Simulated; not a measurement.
# Stack of Ti2CO2 MXene under Ti2NCl2 MXene, unshifted in a perpendicular field, part 2 of 3

Wanted: the out-of-plane response of the stack of Ti2CO2 MXene under Ti2NCl2 MXene, unshifted. A positive field points along +c.

Plane-wave DFT, r2SCAN-D4, built-in PAW.

So far. Step 2 (Relaxation): The lattice constant a goes from 3.064 to 3.099 Å.

## 3. Single point, field 0

A sawtooth potential applies the field, turning back in the middle of the vacuum. With the dipole correction the typed value is the field outside the slab. The induced dipole is small, so the SCF threshold is tight.

The cell differs from the one that the last finished run ended in (c 57.994 → 30.717 Å).

Contents of input.yaml:

```yaml
crystal:
  lattice:
    - [3.098722391, 0.0, 0.0]
    - [-1.5493611955, 2.6835723099, 0.0]
    - [0.0, 0.0, 30.7168412139]
  atoms:
    - { symbol: O, position: [0.3333333333, 0.6666666667, 0.2929988776] }
    - { symbol: Ti, position: [0.6666666667, 0.3333333333, 0.3208894019] }
    - { symbol: C, position: [0.0, 0.0, 0.363160643] }
    - { symbol: Ti, position: [0.3333333333, 0.6666666667, 0.4050101578] }
    - { symbol: O, position: [0.6666666667, 0.3333333333, 0.4334709203] }
    - { symbol: Cl, position: [0.3333333333, 0.6666666667, 0.528138848] }
    - { symbol: Ti, position: [0.6666666667, 0.3333333333, 0.5830644841] }
    - { symbol: "N", position: [0.0, 0.0, 0.6174117096] }
    - { symbol: Ti, position: [0.3333333333, 0.6666666667, 0.6515840558] }
    - { symbol: Cl, position: [0.6666666667, 0.3333333333, 0.7070011224] }
kpoints:
  mp_grid: { grid: [18, 18, 1] }
  band_path:
    path: [[0, 0, 0], [0.5, 0, 0], [0.33333333, 0.33333333, 0], [0, 0, 0]]
    npoints: 16
hamiltonian:
  xc: r2scan
  dispersion: d4
scf:
  occupations: { method: fermi_dirac, width: 0.02585 }
  convergence: { dr2_threshold: 1.0e-10 }
efield:
  axis: 3
  dipole_correction: true
  ramp_position: 0.97
  ramp_width: 0.06
  amplitude: 0
output:
  dos: { projected: true, e_range: [-6, 5] }
  bader: true
  write_potential: true
  write_density: true
  volumetric_format: npy
  elf: true
```

Launch:

```sh
> dft run input.yaml --threads 4 --pin off --max-ram 12288MiB --backend cpu --events-out ev --progress --plain --runs-dir out
```

Numbers of over 12 decimals in the logs are rounded to 6 here.

Output:

```text
[...]
Crystal: 10 atoms, lattice volume = 255.430 Å³
Basis set: ecut = 500 eV, 6533 PW (Γ), exchange–correlation on 96×96×900 points (64 copies of the dense FFT grid, shifted against one another)
Bands: 52, of which v1, the nominal top of the filled ones, is band 42 counted from 1 (41 counted from 0)
Symmetry: 6 space group operations
[...]
k-points: 37 of 324 (time reversal used)
[...]
SCF iter   1: F=—  HF=-13974.163785 eV  |F-HF|=—  |Δ(HF+E_count)|=         —  Δρ=1.53e-2  dr2=5.63e0  dr2_τ=5.02e-1  ethr=1.77e-3  p=0.058 e·Å  D=4.14e-2 V/Å  ΔV_dip=-1.27 eV  dr2_dipole=1.61e0  V_vac-E_F(+/−)=4.91/6.18 eV  ⟨swp⟩=7.8  Hψ=8629  notcnv=0  defer=3
efield: sawtooth ramp at fractional position 0.9700 (set: `efield.ramp_position`, or a place that a band, a saddle search or an elastic batch's reference lends), width 0.0600; the density the first Hamiltonian is built on has a dipole p = 0.058 e·Å; the dipole correction subtracts the counter field D = 4.14e-2 V/Å, which shifts the + side's vacuum level by -1.27 eV against the − side's; the planar-averaged density in the ramp window peaks in size at 3.5e-6 e/Å³
[...]
SCF iter   2: F=—  HF=-13974.524262 eV  |F-HF|=—  |Δ(HF+E_count)|=   3.60e-1  Δρ=2.53e-2  dr2=2.14e0  dr2_τ=1.47e-1  ethr=1.77e-3  p=0.123 e·Å  D=8.74e-2 V/Å  ΔV_dip=-2.69 eV  dr2_dipole=3.12e-1  V_vac-E_F(+/−)=3.74/6.42 eV  ⟨swp⟩=3.2  Hψ=4124  notcnv=0  defer=109
[...]
SCF iter  22: F=-13974.166549 eV  HF=-13974.166549 eV  |F-HF|=6.60e-10  |Δ(HF+E_count)|=  4.51e-10  Δρ=6.43e-8  dr2=1.88e-11  dr2_τ=1.69e-12  ethr=1.00e-12  p=0.050 e·Å  D=3.56e-2 V/Å  ΔV_dip=-1.09 eV  dr2_dipole=1.53e-12  V_vac-E_F(+/−)=4.09/5.18 eV  ⟨swp⟩=12.8  Hψ=6147  notcnv=0
SCF 1 converged in 22 iterations: F = -13974.166549 eV  dr2 = 1.88e-11
[...]
NSCF: frozen V_eff on 49 k-points
efield: sawtooth ramp at fractional position 0.9700 (kept from the solve that this one continues, or follows in the run), width 0.0600; the density the first Hamiltonian is built on has a dipole p = 0.050 e·Å; the dipole correction subtracts the counter field D = 3.56e-2 V/Å, which shifts the + side's vacuum level by -1.09 eV against the − side's; the planar-averaged density in the ramp window peaks in size at 1.3e-6 e/Å³
[...]
SCF converged after 22 iterations
Free energy (F): -13974.166549 eV
[...]
Internal energy: -13974.159152 eV  (E = F + TS)
E sigma→0 (E₀):  -13974.162850 eV
Entropy (-TS):   -0.007397 eV (-0.740 meV/atom)
Fermi energy:    3.613500 eV
Dipole field:    D = 0.035603 V/Å  (p = 0.050258 e·Å, saw-weighted, corrected)
Work function:   Φ+ = 4.0893 eV   Φ− = 5.1829 eV
Levels:          The Fermi level and band energies are counted from a zero that moves with the ramp; work functions are not
[...]
--- Band table (eV; the first three rows and the last of 37) ---
  k-point 0: bands = [... 38 lower, 2.8871, 2.8871, 2.8983, 2.8983, 3.6258, 3.7120, 3.7120, 4.6057, ... 6 higher]
  k-point 1: bands = [... 38 lower, 2.5214, 2.6503, 2.8515, 2.9679, 3.6441, 3.8902, 3.9598, 4.4365, ... 6 higher]
  k-point 2: bands = [... 38 lower, 2.1441, 2.2518, 2.6715, 3.1533, 3.7071, 3.9436, 4.3483, 4.4893, ... 6 higher]
  k-point 36: bands = [... 38 lower, 0.1877, 0.2614, 3.5497, 3.6390, 3.6478, 4.2140, 4.5933, 4.6092, ... 6 higher]
--- Bader charges: 10 sites ---
  site symbol  charge [e]  shift [e]
     0      O     -1.1942     0.0013
     1     Ti      2.0871     0.0009
     2      C     -1.7966     0.0009
     3     Ti      2.0820     0.0007
     4      O     -1.2069     0.0012
     5     Cl     -0.6672     0.0004
     6     Ti      1.6548     0.0001
     7      N     -1.9232     0.0009
     8     Ti      1.6475     0.0001
     9     Cl     -0.6833     0.0004
  estimated error of the sums over rays = 6.9e-4 e
```

Run time: 84 s. Hardware: 4 threads of Intel Xeon Platinum 8259CL at 2.50GHz (Skylake/Cascade Lake), shared host; peak memory 1.6 GiB.

Reading the cycles: dr2 is the Hartree energy of the density residual (eV), the measure of convergence; HF is the Harris–Foulkes estimate of the energy, which meets the free energy F at convergence.

Numbers from this step:

```yaml
energy_at_zero_smearing: -13974.1629 eV
work_function_upper_face: 4.089 eV
work_function_lower_face: 5.183 eV
dipole_along_the_normal: 0.05026 e·Å
step_between_the_vacuum_levels: -1.094 eV
```

Running mean over a fixed 2.6 Å (it still follows the layers) of the planar mean; the ramp of the sawtooth is left out. The electron's electrostatic potential energy less the Fermi level by z:

```tsv
z (Å)	electron's electrostatic potential energy less the Fermi level (eV)
4	5.18
5	5.18
6	5.18
7	4.96
8	0.840
9	-5.84
10	-9.80
11	-9.03
12	-9.86
13	-7.35
14	-1.74
15	-0.128
16	-4.12
17	-9.22
18	-10.1
19	-11.7
20	-10.0
21	-9.04
22	-3.99
23	0.485
24	3.90
25	4.08
26	4.09
27	4.09
```

The density of states has structure finer than the step of the table below, so its rows give means over 0.2 eV, whole bins alone (the curve runs from -6 to 1.14 eV). Peaks (eV: height): -5.92: 29.1, -5.67: 14.4, -5.48: 21.1, -5.39: 26.7, -5.34: 24.6, -4.90: 17.7, 0.23: 15.6.

Density of states against energy, zero at the Fermi level; means over each step:

energy (eV), density of states (states/eV a cell) and a bar:
```
     -5.8       10.5 #################
     -5.6       12.3 #####################
     -5.4       17.5 ##############################
     -5.2       11.6 ###################
     -5.0        8.0 #############
     -4.8        9.0 ###############
     -4.6        4.7 #######
     -4.4        3.1 ####
     -4.2        2.3 ###
     -4.0        2.4 ###
     -3.8        3.7 #####
     -3.6        3.7 #####
     -3.4        3.7 #####
     -3.2        2.7 ###
     -3.0        2.2 ###
     -2.8        2.4 ###
     -2.6        4.0 ######
     -2.4        4.9 #######
     -2.2        2.5 ###
     -2.0        2.2 ###
     -1.8        2.2 ###
     -1.6        2.7 ###
     -1.4        2.5 ###
     -1.2        1.5 #
     -1.0        1.1 #
     -0.8        0.8 
     -0.6        0.8 
     -0.4        2.3 ###
     -0.2        1.5 #
      0.0        3.2 ####
      0.2        6.8 ###########
      0.4        4.8 #######
      0.6        3.4 #####
      0.8        2.8 ####
      1.0        7.8 #############
```

Projected DOS per atom over height of the atomic layer and energy from the Fermi level. Layers: O Ti C Ti O Cl Ti N Ti Cl from below.

Ten even steps from '_' (0.00 states/eV) to '@' (3.16 states/eV), each cell a mean:
```
__++__++____--__--__
__..__..____::__::__
__++__++____::__::__
__..__..____::__::__
____________::__::__
________________..__
____________..__..__
____________::__::__
____..______..__..__
____..______..__..__
__..--..____..__..__
....++....__________
__..--..____________
....--....__________
....::......________
____..____::______::
__________--______--
..______..==______==
++..__..##==__..__--
##::..::**==..==..==
%%--::--%%==..++..++
==::....--==--@@--++
```
Columns: height of the atomic layer (Å) from 9 to 21.7 (not evenly spaced); rows upwards: energy from the Fermi level (eV) from -5.96 to 1.06.

Electronic bands along the path, in eV, zero at the Fermi level:

```tsv
point	band 38	band 39	band 40	band 41	band 42	band 43	band 44	band 45
Γ	-1.62	-0.73	-0.73	-0.72	-0.72	0.01	0.10	0.10
halfway	-3.35	-2.15	-1.91	-1.77	0.18	0.26	0.36	0.97
M	-3.99	-2.58	-2.44	-2.38	0.00	1.19	1.33	1.40
halfway	-3.86	-3.11	-2.77	-1.61	0.40	0.73	0.99	1.12
K	-3.68	-3.43	-3.35	-0.06	0.03	0.03	0.60	0.98
halfway	-3.37	-2.76	-2.08	-1.35	-0.51	0.26	1.03	1.19
Γ	-1.62	-0.73	-0.73	-0.72	-0.72	0.01	0.10	0.10
```

Valence density in the ca plane at fractional y = 0.333, with atoms of Ti and O and Cl within 0.2 Å of it. It is the smooth field of the valence electrons, not physical close to the nuclei.

Ten steps, logarithmic in the rise over the least value, from '0' (0.00 × 1e0 e/Å³) to '9' (9.45 × 1e0 e/Å³), each cell a mean:
```
00000124564332223454210012222456433222345553
00000126997422124787420001123699742222356565
00000037998521125898520001114799852212355355
00000126897422124687420001223689742222356665
00000123554332223444210012332355433222245543
00001233322333333321100123443222334333222321
00001233322344344311000124443222344444222111
00001233322333333322100123433223333333223321
```
Columns run along c (16.0 Å, from fractional 0.22 to 0.74 of the cell), rows up along a (3.1 Å). Atoms in or near the plane, at fractional coordinates: Ti at (0.32, 0.67), O at (0.43, 0.67), Ti at (0.58, 0.67), Cl at (0.71, 0.67).

ELF in the ca plane at fractional y = 0.333, with atoms of Ti and O and Cl within 0.2 Å of it. It is the smooth field of the valence electrons, not physical close to the nuclei.

Ten even steps from '0' (0.00) to '9' (0.89), each cell a mean:
```
00001211342254212688620035542244223210389999
00000005656212126878850000111555622212698799
00000016315201037747961000002621631222786379
00000005666212126889840001211565522212698899
00001321332255212578620135652133223211379998
00013665212687311122100378886211465211125553
00024676324787321000000489987313675222101100
00013564112676311123200378885101355211136664
```
Columns run along c (16.0 Å, from fractional 0.22 to 0.74 of the cell), rows up along a (3.1 Å). Atoms in or near the plane, at fractional coordinates: Ti at (0.32, 0.67), O at (0.43, 0.67), Ti at (0.58, 0.67), Cl at (0.71, 0.67).

Electrostatic potential energy in the ca plane at fractional y = 0.333, with atoms of Ti and O and Cl within 0.2 Å of it. With pseudopotentials it is smooth inside the atoms' cores, unlike the true potential.

Ten even steps from '0' (-38 eV) to '9' (8 eV), each cell a mean:
```
99999986335788888778999999887533578888875458
99999862001589988302899999986200258888840005
99999861000489997100699999985100158888830003
99999873002589988313899999986310268888850005
99999986445788887778999999888644678877886568
99999998888888766789999998788888888766788899
99999998888888755689999997678888887655789999
99999998778888766789999998888877888766788899
```
Columns run along c (16.0 Å, from fractional 0.22 to 0.74 of the cell; values clipped at the 3rd and 97th percentile), rows up along a (3.1 Å). Atoms in or near the plane, at fractional coordinates: Ti at (0.32, 0.67), O at (0.43, 0.67), Ti at (0.58, 0.67), Cl at (0.71, 0.67).

The work function of the upper face is 4.09 eV.

## 4. Single point, field 0.1 V/Å

Edit input.yaml of step 3 so:

```diff
@@ -32,6 +32,4 @@
   ramp_width: 0.06
-  amplitude: 0
+  amplitude: 0.1
 output:
-  dos: { projected: true, e_range: [-6, 5] }
-  bader: true
   write_potential: true
@@ -39,2 +37 @@
   volumetric_format: npy
-  elf: true
```

Output:

```text
[...]
Crystal: 10 atoms, lattice volume = 255.430 Å³
Basis set: ecut = 500 eV, 6533 PW (Γ), exchange–correlation on 96×96×900 points (64 copies of the dense FFT grid, shifted against one another)
Bands: 52, of which v1, the nominal top of the filled ones, is band 42 counted from 1 (41 counted from 0)
Symmetry: 6 space group operations
[...]
k-point 0: bands = [... 38 lower, 2.8885, 2.8885, 2.9034, 2.9034, 3.6326, 3.7141, 3.7141, 4.6077, ... 6 higher]
  k-point 1: bands = [... 38 lower, 2.5228, 2.6517, 2.8569, 2.9733, 3.6510, 3.8920, 3.9617, 4.4382, ... 6 higher]
  k-point 2: bands = [... 38 lower, 2.1425, 2.2534, 2.6774, 3.1588, 3.7141, 3.9449, 4.3499, 4.4913, ... 6 higher]
  k-point 36: bands = [... 38 lower, 0.1910, 0.2557, 3.5573, 3.6462, 3.6530, 4.2158, 4.5986, 4.6059, ... 6 higher]
[key lines of the parts left out:]
SCF converged after 24 iterations
Free energy (F): -13974.174775 eV
Fermi energy:    3.618449 eV
Dipole field:    D = 0.080952 V/Å  (p = 0.114271 e·Å, saw-weighted, corrected)
```

The job ended after 55 s (4 threads; peak memory 1.5 GiB).

The dipole is 0.114 e·Å, 0.0640 e·Å from its value without field.

## 5. Atoms held, field -0.1 V/Å

Edit input.yaml of step 4 so:

```diff
@@ -32,3 +32,3 @@
   ramp_width: 0.06
-  amplitude: 0.1
+  amplitude: -0.1
 output:
```

Output:

```text
[...]
Crystal: 10 atoms, lattice volume = 255.430 Å³
Basis set: ecut = 500 eV, 6533 PW (Γ), exchange–correlation on 96×96×900 points (64 copies of the dense FFT grid, shifted against one another)
Bands: 52, of which v1, the nominal top of the filled ones, is band 42 counted from 1 (41 counted from 0)
Symmetry: 6 space group operations
[...]
k-point 0: bands = [... 38 lower, 2.8853, 2.8853, 2.8928, 2.8928, 3.6183, 3.7098, 3.7098, 4.6038, ... 6 higher]
  k-point 1: bands = [... 38 lower, 2.5200, 2.6487, 2.8454, 2.9620, 3.6366, 3.8883, 3.9577, 4.4348, ... 6 higher]
  k-point 2: bands = [... 38 lower, 2.1456, 2.2500, 2.6651, 3.1471, 3.6994, 3.9422, 4.3466, 4.4871, ... 6 higher]
  k-point 36: bands = [... 38 lower, 0.1843, 0.2670, 3.5414, 3.6312, 3.6419, 4.2121, 4.5879, 4.6125, ... 6 higher]
[key lines of the parts left out:]
SCF converged after 24 iterations
Free energy (F): -13974.164723 eV
Fermi energy:    3.607885 eV
Dipole field:    D = -0.009724 V/Å  (p = -0.013727 e·Å, saw-weighted, corrected)
```

The job ended after 55 s (4 threads; peak memory 1.5 GiB; 3.5 min of CPU time).

The dipole is -0.0137 e·Å, -0.0640 e·Å from its value without field.

## 6. Single point, field 0.2 V/Å

Edit input.yaml of step 5 so:

```diff
@@ -32,3 +32,3 @@
   ramp_width: 0.06
-  amplitude: -0.1
+  amplitude: 0.2
 output:
```

Output:

```text
[...]
Crystal: 10 atoms, lattice volume = 255.430 Å³
Basis set: ecut = 500 eV, 6533 PW (Γ), exchange–correlation on 96×96×900 points (64 copies of the dense FFT grid, shifted against one another)
Bands: 52, of which v1, the nominal top of the filled ones, is band 42 counted from 1 (41 counted from 0)
Symmetry: 6 space group operations
[...]
k-point 0: bands = [... 38 lower, 2.8897, 2.8897, 2.9080, 2.9080, 3.6388, 3.7160, 3.7160, 4.6094, ... 6 higher]
  k-point 1: bands = [... 38 lower, 2.5239, 2.6530, 2.8618, 2.9781, 3.6572, 3.8936, 3.9634, 4.4397, ... 6 higher]
  k-point 2: bands = [... 38 lower, 2.1407, 2.2549, 2.6826, 3.1638, 3.7205, 3.9460, 4.3513, 4.4931, ... 6 higher]
  k-point 36: bands = [... 38 lower, 0.1941, 0.2500, 3.5644, 3.6528, 3.6577, 4.2174, 4.6025, 4.6037, ... 6 higher]
[key lines of the parts left out:]
SCF converged after 20 iterations
Free energy (F): -13974.189403 eV
Fermi energy:    3.622796 eV
Dipole field:    D = 0.126306 V/Å  (p = 0.178294 e·Å, saw-weighted, corrected)
```

Run time: 50 s. Hardware: 4 threads; peak memory 1.5 GiB.

The dipole is 0.178 e·Å, 0.128 e·Å from its value without field.

## 7. Atoms held, field -0.2 V/Å

Edit input.yaml of step 6 so:

```diff
@@ -32,3 +32,3 @@
   ramp_width: 0.06
-  amplitude: 0.2
+  amplitude: -0.2
 output:
```

Output:

```text
[...]
Crystal: 10 atoms, lattice volume = 255.430 Å³
Basis set: ecut = 500 eV, 6533 PW (Γ), exchange–correlation on 96×96×900 points (64 copies of the dense FFT grid, shifted against one another)
Bands: 52, of which v1, the nominal top of the filled ones, is band 42 counted from 1 (41 counted from 0)
Symmetry: 6 space group operations
[...]
k-point 0: bands = [... 38 lower, 2.8826, 2.8826, 2.8876, 2.8876, 3.6101, 3.7075, 3.7075, 4.6018, ... 6 higher]
  k-point 1: bands = [... 38 lower, 2.5185, 2.6470, 2.8386, 2.9553, 3.6283, 3.8863, 3.9557, 4.4331, ... 6 higher]
  k-point 2: bands = [... 38 lower, 2.1470, 2.2482, 2.6579, 3.1402, 3.6910, 3.9407, 4.3448, 4.4850, ... 6 higher]
  k-point 36: bands = [... 38 lower, 0.1808, 0.2727, 3.5325, 3.6226, 3.6354, 4.2102, 4.5823, 4.6158, ... 6 higher]
[key lines of the parts left out:]
SCF converged after 20 iterations
Free energy (F): -13974.169295 eV
Fermi energy:    3.601502 eV
Dipole field:    D = -0.055039 V/Å  (p = -0.077692 e·Å, saw-weighted, corrected)
```

Elapsed: 50 s, on 4 threads; peak memory 1.5 GiB.

The dipole is -0.0777 e·Å, -0.128 e·Å from its value without field.

## 8. Single point, field 0.35 V/Å

Edit input.yaml of step 7 so:

```diff
@@ -32,4 +32,6 @@
   ramp_width: 0.06
-  amplitude: -0.2
+  amplitude: 0.35
 output:
+  dos: { projected: true, e_range: [-6, 5] }
+  bader: true
   write_potential: true
@@ -37 +39,2 @@
   volumetric_format: npy
+  elf: true
```

Output:

```text
[...]
Crystal: 10 atoms, lattice volume = 255.430 Å³
Basis set: ecut = 500 eV, 6533 PW (Γ), exchange–correlation on 96×96×900 points (64 copies of the dense FFT grid, shifted against one another)
Bands: 52, of which v1, the nominal top of the filled ones, is band 42 counted from 1 (41 counted from 0)
Symmetry: 6 space group operations
[...]
--- Bader charges: 10 sites ---
  site symbol  charge [e]  shift [e]
     0      O     -1.2054     0.0013
     1     Ti      2.0837     0.0008
     2      C     -1.7972     0.0009
     3     Ti      2.0813     0.0007
     4      O     -1.2072     0.0012
     5     Cl     -0.6671     0.0004
     6     Ti      1.6548     0.0001
     7      N     -1.9229     0.0009
     8     Ti      1.6529     0.0001
     9     Cl     -0.6728     0.0004
  estimated error of the sums over rays = 6.8e-4 e
[key lines of the parts left out:]
SCF converged after 21 iterations
Free energy (F): -13974.223353 eV
Fermi energy:    3.628282 eV
Dipole field:    D = 0.194375 V/Å  (p = 0.274379 e·Å, saw-weighted, corrected)
```

Run time: 88 s. Hardware: 4 threads; peak memory 1.6 GiB.

The dipole is 0.274 e·Å, 0.224 e·Å from its value without field.

[end of part 2 of 3]

[Logs are printed without paths, hosts, clocks, repeated set-up lines and the standing remarks that a program may print on its own settings, such as how far it seeks lower states.]

[Hosts, paths, dates, database ids (printed as entryN), source tags and the programs' standing remarks are cut or masked in the printed files.]

[Maps of the electrostatic potential energy from the program leave out the sawtooth potential of an applied field or a dipole correction, so their vacuum need not be flat; planar profiles and work functions include it.]

[The density of states shown here was stored with 400 of the rows of the run's finer table, so its peaks can read low, often by over a quarter, or be missed, and its means over a window can be off by a tenth or more.]
